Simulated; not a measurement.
## ZnIn (built on the sites of a database entry of YZn): phonon inputs changed

Aim: a phonon run on ZnIn (built on the sites of a database entry of YZn) at the usual settings, then tests of other inputs against it.

Calculated with an electronic-structure code; DFT PBE, scalar-relativistic, plane waves, norm-conserving pseudopotentials.

Report form: the programs' logs are mostly left out.

The structure was built from a prototype and need not be the compound's stable phase.

## Step 1: The starting structure

Symmetry: Fm-3m, No. 225, cubic system. The conventional cell has a = 5.734 Å, b = 5.734 Å, c = 5.734 Å, α = 90.00°, β = 90.00°, γ = 90.00°. In has 6 Zn at 2.87 Å nearest. Zn has 6 In at 2.87 Å nearest. Farther neighbours are not listed.

As a file:

```cif
data_structure
_symmetry_space_group_name_H-M 'P 1'
_symmetry_Int_Tables_number 1
_cell_length_a 4.0549
_cell_length_b 4.0549
_cell_length_c 4.0549
_cell_angle_alpha 60.000
_cell_angle_beta 60.000
_cell_angle_gamma 60.000
_cell_volume 47.14
loop_
_atom_site_label
_atom_site_type_symbol
_atom_site_fract_x
_atom_site_fract_y
_atom_site_fract_z
_atom_site_occupancy
In1 In 0.00000 0.00000 0.00000 1
Zn2 Zn 0.50000 0.50000 0.50000 1
```

## Step 2: Modes at Γ

The cell comes from relaxations at this level that are not shown. The zone centre is the only wavevector solved here; it holds the modes that light can see, as far as symmetry allows. No field response is asked, since the mesh shows no gap.

File input.yaml:

```yaml
crystal:
  lattice:
    - [0.0, 2.8672173707, 2.8672173707]
    - [2.8672173707, 0.0, 2.8672173707]
    - [2.8672173707, 2.8672173707, 0.0]
  atoms:
    - { symbol: In, position: [0.0, 0.0, 0.0] }
    - { symbol: Zn, position: [0.5, 0.5, 0.5] }
kpoints:
  mp_grid: { grid: [12, 12, 12] }
hamiltonian:
  xc: pbe
  pseudopotentials: { kind: nc }
scf:
  occupations: { method: methfessel_paxton, width: 0.2 }
output:
  eigenvalues: true
phonons:
  method: dfpt
```

The run is started by

```
$ dft run input.yaml --threads 4 --pin off --max-ram 7168MiB --backend cpu --events-out ev --progress --plain --runs-dir out
```

Wall time 87 s (4 threads of Arm Neoverse N1, shared host); peak memory 2 GiB.

Numbers from this step:

- volume per atom: 23.57 Å³
- gap on the k-mesh: 0 eV
- sum-rule residual before enforcement: 1.14e-5 eV/Å²
- point group: m-3m
- highest optical mode at the zone centre (no LO-TO term): 123.6 cm⁻¹
- lowest optical zone-centre mode: 123.6 cm⁻¹

Patterns of degenerate modes are one choice out of their space. The modes at Γ (shares of kinetic energy by element, %):

```
mode  frequency (cm⁻¹)  symmetry  In %  Zn %
   1               0.0  acoustic    64    36
   2               0.0  acoustic    64    36
   3               0.0  acoustic    64    36
   4             123.6       T1u    36    64
   5             123.6       T1u    36    64
   6             123.6       T1u    36    64
```

Displacements in mode 5 (123.6 cm⁻¹), the largest set to 1:
```
In1  0.00  0.00 -0.57
Zn2  0.00  0.00  1.00
```

Before it was imposed, the acoustic sum rule was missed by 1.1e-5 eV/Å². Small misses are needed for a sound result but don't prove that mesh and cutoff are converged. The lowest optical mode is real, 124 cm⁻¹.

## Step 3: Test: a key typed from memory

The change under test: a key typed from memory. Against the base run the input also has a cap on SCF iterations.

Changes to input.yaml since step 2:

```diff
@@ -15,2 +15,3 @@
   occupations: { method: methfessel_paxton, width: 0.2 }
+  max_iter: 50
 output:
@@ -19 +20,2 @@
   method: dfpt
+  qgrid: [2, 2, 2]
```

Elapsed: 0.04 s, on 4 threads; peak memory 0.022 GiB.

The input was rejected at the start.

The program's message: “Error: YAML parse error: error: line 21 column 3: unknown field `qgrid`, expected one of method, supercell, amplitude, qpath, qmesh, interpolated_qmesh, qpoints, eigenvectors, temperatures, dr2_thresh …”

A key was misspelt on purpose.

## Step 4: Test: response accuracy high

The change under test: response accuracy high. The key sets when the response loops end. Against the base run the input also has a 2×2×2 q mesh.

input.yaml, the sections that differ from step 3:

```yaml
scf:
  occupations: { method: methfessel_paxton, width: 0.2 }
phonons:
  method: dfpt
  qmesh: [2, 2, 2]
  temperatures: { t_max: 1000, t_step: 50 }
  qpath:
    path:
      - [[0.0, 0.0, 0.0], [0.5, 0.0, 0.5], [0.625, 0.25, 0.625]]
      - [[0.375, 0.375, 0.75], [0.0, 0.0, 0.0], [0.5, 0.5, 0.5], [0.5, 0.25, 0.75], [0.5, 0.0, 0.5]]
    npoints: 10
  response_accuracy: high
# crystal, kpoints, hamiltonian, output: as in step 3
```

Run time: 7.7 min. Hardware: 4 threads; peak memory 3.5 GiB.

This step gave:

| Quantity | Value |
| --- | --- |
| sum-rule residual before enforcement | 2.21e-5 eV/Å² |
| lowest frequency on the path | -39.19 cm⁻¹ |
| highest frequency on the path or at a solved wavevector | 146.0 cm⁻¹ |
| lowest mode on the q mesh (acoustic modes at Γ apart) | -28.87 cm⁻¹ |

Frequencies (cm⁻¹) solved at each irreducible wavevector; negative means imaginary. Frequencies by wavevector, by row:

```
q in reciprocal lattice units  star  mode 1  mode 2  mode 3  mode 4  mode 5  mode 6
                        0 0 0     1       0       0       0   123.6   123.6   123.6
                     0 0 -0.5     4    68.6    68.6      83    91.2    91.2   102.7
                  0 -0.5 -0.5     3   -28.9   -21.1   -21.1   135.7   135.7     146
```

Patterns of degenerate modes are one choice out of their space. Modes at Γ, with each element's share of the kinetic energy:

(Unchanged from step 2.)

With response accuracy high the modes at Γ move by less than 0.1 cm⁻¹.

## Step 5: Test: response accuracy low

The change under test: response accuracy low. The key sets when the response loops end. Against the base run the input also has a 2×2×2 q mesh.

Changes to input.yaml since step 4:

```diff
@@ -26,2 +26,2 @@
     npoints: 10
-  response_accuracy: high
+  response_accuracy: low
```

Wall time 5.3 min (4 threads); peak memory 3.5 GiB.

Numbers from this step:

```
sum-rule residual before enforcement                  : 0.001323 eV/Å²
lowest frequency on the path                          : -39.22 cm⁻¹
lowest mode on the q mesh (acoustic modes at Γ apart) : -28.92 cm⁻¹
```

Frequencies (cm⁻¹) solved at each irreducible wavevector; negative means imaginary. Frequencies by wavevector, by row:

```
q in reciprocal lattice units  star  mode 1  mode 2  mode 3  mode 4  mode 5  mode 6
                        0 0 0     1       0       0       0   123.6   123.6   123.6
                     0 0 -0.5     4    68.6    68.6      83    91.1    91.1   102.7
                  0 -0.5 -0.5     3   -28.9   -21.2   -21.2   135.6   135.6     146
```

Patterns of degenerate modes are one choice out of their space. The modes at Γ (shares of kinetic energy by element, %):

(Unchanged from step 2.)

With response accuracy low the modes at Γ move by less than 0.1 cm⁻¹.

## Step 6: What came out

```yaml
highest_optical_mode_at_the_zone_centre_no_lo_to_term_base: 124 cm⁻¹
lowest_optical_zone_centre_mode_base: 124 cm⁻¹
highest_optical_mode_at_the_zone_centre_no_lo_to_term_response_accuracy_high: 124 cm⁻¹
lowest_optical_zone_centre_mode_response_accuracy_high: 124 cm⁻¹
highest_optical_mode_at_the_zone_centre_no_lo_to_term_response_accuracy_low: 124 cm⁻¹
lowest_optical_zone_centre_mode_response_accuracy_low: 124 cm⁻¹
```

In words: With a key typed from memory the run was refused at the start: a misspelt key. With response accuracy high the modes at Γ move by less than 0.1 cm⁻¹. With response accuracy low the modes at Γ move by less than 0.1 cm⁻¹. With no gap, or one that is small against the smearing, the frequencies hang on the k mesh and the smearing, most of all near Kohn anomalies. The phonon runs are without spin polarisation, although the cell has an odd electron count. The starting cell was built on a prototype and not taken from a measurement, so the phase need not exist. These are harmonic frequencies at zero temperature: anharmonic shifts, linewidths and thermal expansion are left out.

[Logs are printed without paths, hosts, clocks, repeated set-up lines and the standing remarks that a program may print on its own settings, such as how far it seeks lower states.]

[Hosts, paths, dates, database ids (printed as entryN), source tags and the programs' standing remarks are cut or masked in the printed files.]
